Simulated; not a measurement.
# Liquid aqueous ZnCl2 at 298 K (333 atoms): cheaper and dearer calculations compared, part 2 of 3

Aim: see how far forces, energy, pressure and gap of liquid aqueous ZnCl2 at 298 K (333 atoms) move when the settings change, and what each change costs. A setting counts as converged where the r.m.s. difference of forces stays under 1 % of the r.m.s. force.

Kohn-Sham DFT, PBE, PAW (set soft_2), plane waves.

The cell: 109 O, 218 H, 2 Zn and 4 Cl. The network of contacts between molecules at the start is that of the classical potential that made the cell. The functional has no dispersion term. The density was typed from a rule of thumb and may lie off the real one at this temperature. Only the Γ point is sampled in the main run, in a cell whose shortest periodic width is 15 Å.

So far. Step 3 (Functional r2SCAN (500 eV)): Forces differ from the reference by 261 meV/Å r.m.s., 45 % of their size; the pressure by -2.3 GPa and the gap by +0.52 eV. It took 1.7 min and 10 cycles; the reference's time can't be set against it, since the two runs asked for unlike analyses. Step 4 (Spin polarised): Forces differ from the reference by 0.009 meV/Å r.m.s., 0.0015 % of their size. The run ended on the unpolarised solution; from a start without moments that doesn't show that none is preferred.

### 5. K-mesh 2×2×2

A denser mesh tests the sampling of the Brillouin zone.

Contents of input.yaml:

```yaml
crystal:
  lattice:
    - [14.93349, 0.0, 0.0]
    - [0.0, 14.93349, 0.0]
    - [0.0, 0.0, 14.93349]
  atoms:
    [... the 333 atom lines of step 2 ...]
kpoints:
  mp_grid: { grid: [2, 2, 2] }
hamiltonian:
  xc: pbe
scf:
  occupations: { method: fixed }
output:
  forces: true
  stress: true
  populations: true
  dos:
    method: { smearing: { sigma: 0.1 } }
    de: 0.1
    projected: { site_lists: { Cl: [Cl], H: [H], O: [O], Zn: [Zn] } }
  eigenvalues: true
```

Launch:

```sh
> dft run input.yaml --threads 16 --pin off --max-ram 31232MiB --backend cpu --events-out ev --progress --plain --runs-dir out
```

What it wrote:

```text
[...]
Crystal: 333 atoms, lattice volume = 3330.305 Å³
Basis set: ecut = 420 eV, 65117 PW (Γ), exchange–correlation on 200×200×200 points (8 copies of the dense FFT grid, shifted against one another)
Bands: 795, of which v1, the nominal top of the filled ones, is band 462 counted from 1 (461 counted from 0)
Symmetry: 1 space group operations
[...]
k-points: 8
[...]
SCF iter   1: F=—  HF=-76315.761027 eV  |F-HF|=—  |Δ(HF+E_count)|=         —  Δρ=2.99e-3  dr2=4.46e-1  ethr=1.77e-3  ⟨swp⟩=4.0  Hψ=21833  notcnv=0  defer=2625
[...]
SCF iter   8: F=—  HF=-76315.488592 eV  |F-HF|=—  |Δ(HF+E_count)|=   2.28e-6  Δρ=6.20e-6  dr2=1.09e-6  ethr=6.14e-10  ⟨swp⟩=3.0  Hψ=7420  notcnv=0  defer=2616
SCF iter   9: F=-76315.488592 eV  HF=-76315.488592 eV  |F-HF|=9.90e-10  |Δ(HF+E_count)|=   8.17e-8  Δρ=1.62e-6  dr2=7.57e-8  ethr=1.08e-11  ⟨swp⟩=14.8  Hψ=48778  notcnv=0
SCF 1 converged in 9 iterations: F = -76315.488592 eV  dr2 = 7.57e-8
[...]
SCF converged after 9 iterations
Free energy (F): -76315.488592 eV
[...]
Internal energy: -76315.488592 eV  (E = F + TS)
E sigma→0 (E₀):  -76315.488592 eV
Fermi energy:    -1.486338 eV
[...]
Σ components = -76315.488592   (vs F -76315.488592, Δ=0.00e0)
--- Forces (eV/Å), atoms counted from 1 ---
  atom   1  O     -0.67145836    -0.18463289     0.22064243
  atom   2  H      0.91043434     0.49436254     0.17108126
  atom   3  H     -0.19349428    -0.65843338    -0.13433940
  atom   4  O     -0.33206769     0.02447055    -1.00668368
[...]
atom 333  Cl    -0.09094299    -1.18076231     0.17336653
  max |Σ_I F_I| component: 1.09e-4 eV/Å
--- Stress (GPa, compression-positive) ---
       -1.161500       0.015502       0.036366
        0.015502      -1.291551      -0.231695
        0.036366      -0.231695      -1.035060
  P = ⅓ Tr σ = -1.1627 GPa (-11.627 kbar)
--- Band table (eV; the first three rows and the last of 8) ---
[...]
--- Löwdin populations: 333 sites ---
  site symbol       q [e]
     0      O      6.6602
     1      H      0.5946
     2      H      0.6153
[...]
332     Cl      7.4293
  spilling = 0.010573 (of n_electrons = 924.000000)
```

Wall time 9.2 min (16 threads of Arm Neoverse V1, shared host); peak memory 25 GiB; 2.3 h of CPU time.

The program notes that it cut back its work space to fit the memory limit.

Forces differ from the reference by 0.16 meV/Å r.m.s., 0.027 % of their size, well within a tolerance of 1 %. It took 9.2 min and 9 cycles; the reference's time can't be set against it, since the two runs asked for unlike analyses.

### 6. Dispersion D3(BJ)

Semilocal functionals miss long-range dispersion, so a term for it is added. Such a term doesn't depend on the density, so the levels stay.

This step: Kohn-Sham DFT, PBE+D3(BJ), PAW (set soft_2), plane waves.

Changes to input.yaml since step 5:

```diff
@@ -8,5 +8,6 @@
 kpoints:
-  mp_grid: { grid: [2, 2, 2] }
+  mp_grid: { grid: [1, 1, 1] }
 hamiltonian:
   xc: pbe
+  dispersion: d3bj
 scf:
```

What it wrote:

```text
[...]
Crystal: 333 atoms, lattice volume = 3330.305 Å³
Basis set: ecut = 420 eV, 65117 PW (Γ), exchange–correlation on 200×200×200 points (8 copies of the dense FFT grid, shifted against one another)
Bands: 795, of which v1, the nominal top of the filled ones, is band 462 counted from 1 (461 counted from 0)
Symmetry: 1 space group operations
[...]
k-points: 1
[...]
SCF iter   1: F=—  HF=-76328.300515 eV  |F-HF|=—  |Δ(HF+E_count)|=         —  Δρ=2.99e-3  dr2=4.46e-1  ethr=1.77e-3  ⟨swp⟩=4.0  Hψ=2718  notcnv=0  defer=327
[...]
SCF iter   8: F=—  HF=-76328.030243 eV  |F-HF|=—  |Δ(HF+E_count)|=   2.35e-6  Δρ=6.25e-6  dr2=1.11e-6  ethr=6.19e-10  ⟨swp⟩=3.0  Hψ=919  notcnv=0  defer=326
SCF iter   9: F=-76328.030243 eV  HF=-76328.030243 eV  |F-HF|=3.59e-9  |Δ(HF+E_count)|=   7.38e-8  Δρ=1.65e-6  dr2=7.68e-8  ethr=1.08e-11  ⟨swp⟩=14.0  Hψ=6341  notcnv=0
SCF 1 converged in 9 iterations: F = -76328.030243 eV  dr2 = 7.68e-8
[...]
SCF converged after 9 iterations
Free energy (F): -76328.030243 eV
[...]
Internal energy: -76328.030243 eV  (E = F + TS)
E sigma→0 (E₀):  -76328.030243 eV
Fermi energy:    -1.486635 eV
[...]
Σ components = -76328.030243   (vs F -76328.030243, Δ=0.00e0)
--- Forces (eV/Å), atoms counted from 1 ---
  atom   1  O     -0.66867201    -0.17765907     0.22569736
  atom   2  H      0.90769884     0.49899951     0.17402937
  atom   3  H     -0.19119749    -0.65713083    -0.13219144
  atom   4  O     -0.32609636     0.02746030    -1.00843709
[...]
atom 333  Cl    -0.07866110    -1.17185448     0.18910633
  max |Σ_I F_I| component: 1.08e-4 eV/Å
--- Stress (GPa, compression-positive) ---
       -1.802618       0.014544       0.036272
        0.014544      -1.934051      -0.228407
        0.036272      -0.228407      -1.683897
  P = ⅓ Tr σ = -1.8069 GPa (-18.069 kbar)
--- Band table (eV) ---
[...]
--- Löwdin populations: 333 sites ---
  site symbol       q [e]
     0      O      6.6602
     1      H      0.5946
     2      H      0.6153
[...]
332     Cl      7.4293
  spilling = 0.010573 (of n_electrons = 924.000000)
```

The job ended after 57 s (16 threads; peak memory 6.3 GiB).

Forces differ from the reference by 3.4 meV/Å r.m.s., 0.60 % of their size; the pressure by -0.64 GPa.

### 7. Support functions low

With localised support functions most steps grow linearly with size, though the diagonalisation grows faster unless the density matrix is cut; this run measures error and cost at this size.

This step: Kohn-Sham DFT, PBE, PAW (set soft_2), localised support functions (low).

Changes to input.yaml since step 6:

```diff
@@ -11,5 +11,7 @@
   xc: pbe
-  dispersion: d3bj
 scf:
   occupations: { method: fixed }
+  eigensolver: { kind: { support_functions: { accuracy: low } } }
+  mixing: { beta: 0.4 }
+  max_iter: 150
 output:
```

What it wrote:

```text
Warning: scf.eigensolver.kind.support_functions: disabling space-group detection — the functions' gradient is summed over unrotated k-points, so no spatial operation reduces the k-mesh or symmetrises the density; time reversal is kept, so that k and −k are solved as one point where they differ and the mesh holds both, and exact exchange and, on two spinor components, a DFT+U term hold to it where the run has them: [...]
settings of this run that can trade accuracy for cost: scf.eigensolver.kind.support_functions; scf.eigensolver.kind.support_functions.accuracy: low [...]
[...]
Crystal: 333 atoms, lattice volume = 3330.305 Å³
Basis set: ecut = 420 eV, 65117 PW (Γ), exchange–correlation on 240×240×240 points (8 copies of the dense FFT grid, shifted against one another)
Bands: 555, of which v1, the nominal top of the filled ones, is band 462 counted from 1 (461 counted from 0)
Symmetry: 1 space group operations
k-points: 1
[...]
SCF iter   1: F=—  HF=-76308.879986 eV  |F-HF|=—  |Δ(HF+E_count)|=         —  Δρ=9.79e-2  dr2=2.59e2  ethr=1.00e-1
[...]
SCF iter  12: F=—  HF=-76317.373153 eV  |F-HF|=—  |Δ(HF+E_count)|=   3.69e-3  Δρ=5.91e-5  dr2=9.92e-5  ethr=2.91e-8  κ⁻¹=6.1e-6(r=7)
SCF iter  13: F=-76317.378250 eV  HF=-76317.378272 eV  |F-HF|=2.23e-5  |Δ(HF+E_count)|=   5.12e-3  Δρ=3.86e-5  dr2=4.41e-5  ethr=1.07e-8
SCF 1 converged in 13 iterations: F = -76317.417190 eV  dr2 = 4.41e-5
[...]
output.dos: on the support functions the solved levels are converged up to 7.418 eV from the Fermi level, so that the curves end at 6.776 eV, below the run's highest bands: a larger scf.n_extra_bands or scf.max_iter (beside forces or a stress its default or more) can extend them
SCF converged after 13 iterations
Stability not checked: this state was not tested for a lower state beside it, because the mixer in use, unlike msr1, does not test its closes by its own steps (another_mixer; see scf.mixing.algorithm and scf.lower_state_search)
Free energy (F): -76317.417190 eV
[...]
Internal energy: -76317.417190 eV  (E = F + TS)
E sigma→0 (E₀):  -76317.417190 eV
Fermi energy:    -1.485839 eV
[...]
Σ components = -76317.417190   (vs F -76317.417190, Δ=0.00e0)
--- Forces (eV/Å), atoms counted from 1 ---
  atom   1  O     -0.68744212    -0.17358042     0.23162024
  atom   2  H      0.93111478     0.50101923     0.17002592
  atom   3  H     -0.19735300    -0.67709668    -0.14645080
  atom   4  O     -0.32565963     0.03277394    -1.02550350
[...]
atom 333  Cl    -0.09118095    -1.17935635     0.17384323
  max |Σ_I F_I| component: 9.71e-3 eV/Å
--- Stress (GPa, compression-positive) ---
       -1.242694       0.013835       0.040358
        0.013834      -1.378252      -0.236163
        0.040357      -0.236164      -1.115273
  P = ⅓ Tr σ = -1.2454 GPa (-12.454 kbar)
--- Band table (eV) ---
[...]
--- Löwdin populations: 333 sites ---
  site symbol       q [e]
     0      O      6.6598
     1      H      0.5947
     2      H      0.6155
[...]
332     Cl      7.4293
  spilling = 0.010594 (of n_electrons = 924.000000)
[...]
```

The job ended after 1.8 min (16 threads; peak memory 7.1 GiB).

The program notes that the band table was not solved further than the SCF left it and it switched symmetry off.

Keys that differ from the reference: support_functions.accuracy = "low", scf.max_iter = 150 and scf.mixing.beta = 0.4.

Forces differ from the reference by 13 meV/Å r.m.s., 2.2 % of their size, over a tolerance of 1 %; the energy by -5.8 meV/atom and the pressure by -0.083 GPa. It took 1.8 min and 13 cycles; the reference's time can't be set against it, since the two runs asked for unlike analyses. The two runs also began from different starting densities, which bears on cycles and time.

### 8. Cutoff 500 eV

The basis is enlarged, to see how much basis error the reference still holds. It goes from 420 to 500 eV.

This step: Kohn-Sham DFT, PBE, PAW (set soft_2), plane waves.

input.yaml, the sections that differ from step 7:

```yaml
scf:
  occupations: { method: fixed }
output:
  forces: true
  stress: true
  populations: intrinsic
  dos:
    method: { smearing: { sigma: 0.15 } }
    de: 0.1
    projected: { site_lists: { Cl: [Cl], H: [H], O: [O], Zn: [Zn] } }
  eigenvalues: true
basis:
  ecutwfc: "500 eV"
# crystal, kpoints, hamiltonian: as in step 7
```

What it wrote:

```text
[...]
Crystal: 333 atoms, lattice volume = 3330.305 Å³
Basis set: ecut = 500 eV, 84727 PW (Γ), exchange–correlation on 240×240×240 points (8 copies of the dense FFT grid, shifted against one another)
Bands: 795, of which v1, the nominal top of the filled ones, is band 462 counted from 1 (461 counted from 0)
Symmetry: 1 space group operations
[...]
k-points: 1
[...]
SCF iter   1: F=—  HF=-76317.006294 eV  |F-HF|=—  |Δ(HF+E_count)|=         —  Δρ=3.15e-3  dr2=4.50e-1  ethr=1.77e-3  ⟨swp⟩=4.0  Hψ=2718  notcnv=0  defer=330
[...]
SCF iter   8: F=—  HF=-76316.754032 eV  |F-HF|=—  |Δ(HF+E_count)|=   2.31e-6  Δρ=6.15e-6  dr2=1.10e-6  ethr=7.07e-10  ⟨swp⟩=2.0  Hψ=918  notcnv=0  defer=326
SCF iter   9: F=-76316.754033 eV  HF=-76316.754033 eV  |F-HF|=7.10e-9  |Δ(HF+E_count)|=   1.17e-7  Δρ=1.72e-6  dr2=8.23e-8  ethr=1.08e-11  ⟨swp⟩=14.0  Hψ=6346  notcnv=0
SCF 1 converged in 9 iterations: F = -76316.754033 eV  dr2 = 8.23e-8
[...]
SCF converged after 9 iterations
Free energy (F): -76316.754033 eV
[...]
Internal energy: -76316.754033 eV  (E = F + TS)
E sigma→0 (E₀):  -76316.754033 eV
Fermi energy:    -1.488828 eV
[...]
Σ components = -76316.754033   (vs F -76316.754033, Δ=0.00e0)
--- Forces (eV/Å), atoms counted from 1 ---
  atom   1  O     -0.67985231    -0.17946197     0.22567642
  atom   2  H      0.91964124     0.49752739     0.17064769
  atom   3  H     -0.19518766    -0.66720422    -0.14028514
  atom   4  O     -0.32933693     0.02863001    -1.01502082
[...]
atom 333  Cl    -0.09121385    -1.18001932     0.17349787
  max |Σ_I F_I| component: 1.01e-4 eV/Å
--- Stress (GPa, compression-positive) ---
       -1.198241       0.014329       0.038133
        0.014329      -1.330070      -0.233804
        0.038133      -0.233803      -1.071268
  P = ⅓ Tr σ = -1.1999 GPa (-11.999 kbar)
--- Band table (eV) ---
[...]
--- intrinsic populations: 333 sites ---
  site symbol       q [e]
     0      O      6.7264
     1      H      0.6034
     2      H      0.6231
[...]
332     Cl      7.4490
  spilling = 0.000000 (of n_electrons = 924.000000)
```

The job ended after 68 s (16 threads; peak memory 8 GiB; 17 min of CPU time).

Forces differ from the reference by 5.8 meV/Å r.m.s., 1.0 % of their size, over a tolerance of 1 %; the energy by -3.8 meV/atom and the pressure by -0.037 GPa. This is the tighter run, so the reference isn't converged in this setting (nor is this run shown to be).

### 9. Functional r2SCAN (500 eV)

The meta-GGA r2SCAN uses the kinetic energy density as well as the density and its gradient. Besides, the cutoff goes from 420 to 500 eV.

This step: Kohn-Sham DFT, r2SCAN, PAW (set soft_2), plane waves.

input.yaml, the sections that differ from step 8:

```yaml
hamiltonian:
  xc: r2scan
output:
  forces: true
  stress: true
  populations: true
  dos:
    method: { smearing: { sigma: 0.08 } }
    de: 0.1
    projected: { site_lists: { Cl: [Cl], H: [H], O: [O], Zn: [Zn] } }
  eigenvalues: true
# crystal, kpoints, scf: as in step 8
# basis: removed
```

What it wrote:

```text
[...]
Crystal: 333 atoms, lattice volume = 3330.305 Å³
Basis set: ecut = 500 eV, 84727 PW (Γ), exchange–correlation on 480×480×480 points (64 copies of the dense FFT grid, shifted against one another)
Bands: 795, of which v1, the nominal top of the filled ones, is band 462 counted from 1 (461 counted from 0)
Symmetry: 1 space group operations
[...]
k-points: 1
[...]
SCF iter   1: F=—  HF=-76480.894889 eV  |F-HF|=—  |Δ(HF+E_count)|=         —  Δρ=6.16e-3  dr2=1.23e0  dr2_τ=1.41e1  ethr=1.77e-3  ⟨swp⟩=5.0  Hψ=2824  notcnv=0  defer=330
[...]
SCF iter   9: F=—  HF=-76475.900777 eV  |F-HF|=—  |Δ(HF+E_count)|=   3.16e-6  Δρ=2.98e-6  dr2=2.46e-7  dr2_τ=1.69e-8  ethr=1.65e-10  ⟨swp⟩=3.0  Hψ=922  notcnv=0  defer=326
SCF iter  10: F=-76475.900778 eV  HF=-76475.900778 eV  |F-HF|=6.57e-8  |Δ(HF+E_count)|=   2.60e-7  Δρ=1.34e-6  dr2=5.13e-8  dr2_τ=2.65e-9  ethr=1.08e-11  ⟨swp⟩=17.0  Hψ=6149  notcnv=0
SCF 1 converged in 10 iterations: F = -76475.900778 eV  dr2 = 5.13e-8
[...]
SCF converged after 10 iterations
Free energy (F): -76475.900778 eV
[...]
Internal energy: -76475.900778 eV  (E = F + TS)
E sigma→0 (E₀):  -76475.900778 eV
Fermi energy:    -1.889181 eV
[...]
Σ components = -76475.900778   (vs F -76475.900778, Δ=0.00e0)
--- Forces (eV/Å), atoms counted from 1 ---
  atom   1  O     -0.97908054     0.09884340     0.51434642
  atom   2  H      1.30098688     0.63793857     0.14711198
  atom   3  H     -0.27859952    -1.02440077    -0.37958067
  atom   4  O     -0.09665141     0.14877850    -1.41824797
[...]
atom 333  Cl    -0.06010688    -1.20202587     0.18313025
  max |Σ_I F_I| component: 1.10e-4 eV/Å
--- Stress (GPa, compression-positive) ---
       -3.457607      -0.020544       0.098207
       -0.020543      -3.696003      -0.306437
        0.098206      -0.306437      -3.329915
  P = ⅓ Tr σ = -3.4945 GPa (-34.945 kbar)
--- Band table (eV) ---
[...]
--- Löwdin populations: 333 sites ---
  site symbol       q [e]
     0      O      6.6783
     1      H      0.5880
     2      H      0.6068
[...]
332     Cl      7.4494
  spilling = 0.010424 (of n_electrons = 924.000000)
```

The job ended after 1.7 min (16 threads; peak memory 13 GiB).

Forces differ from the reference by 261 meV/Å r.m.s., 45 % of their size; the pressure by -2.3 GPa and the gap by +0.52 eV. It took 1.7 min and 10 cycles; the reference's time can't be set against it, since the two runs asked for unlike analyses.

(Continued in part 3 of 3.)

[Logs are printed without paths, hosts, clocks, repeated set-up lines and the standing remarks that a program may print on its own settings, such as how far it seeks lower states.]

[Hosts, paths, dates, database ids (printed as entryN), source tags and the programs' standing remarks are cut or masked in the printed files.]
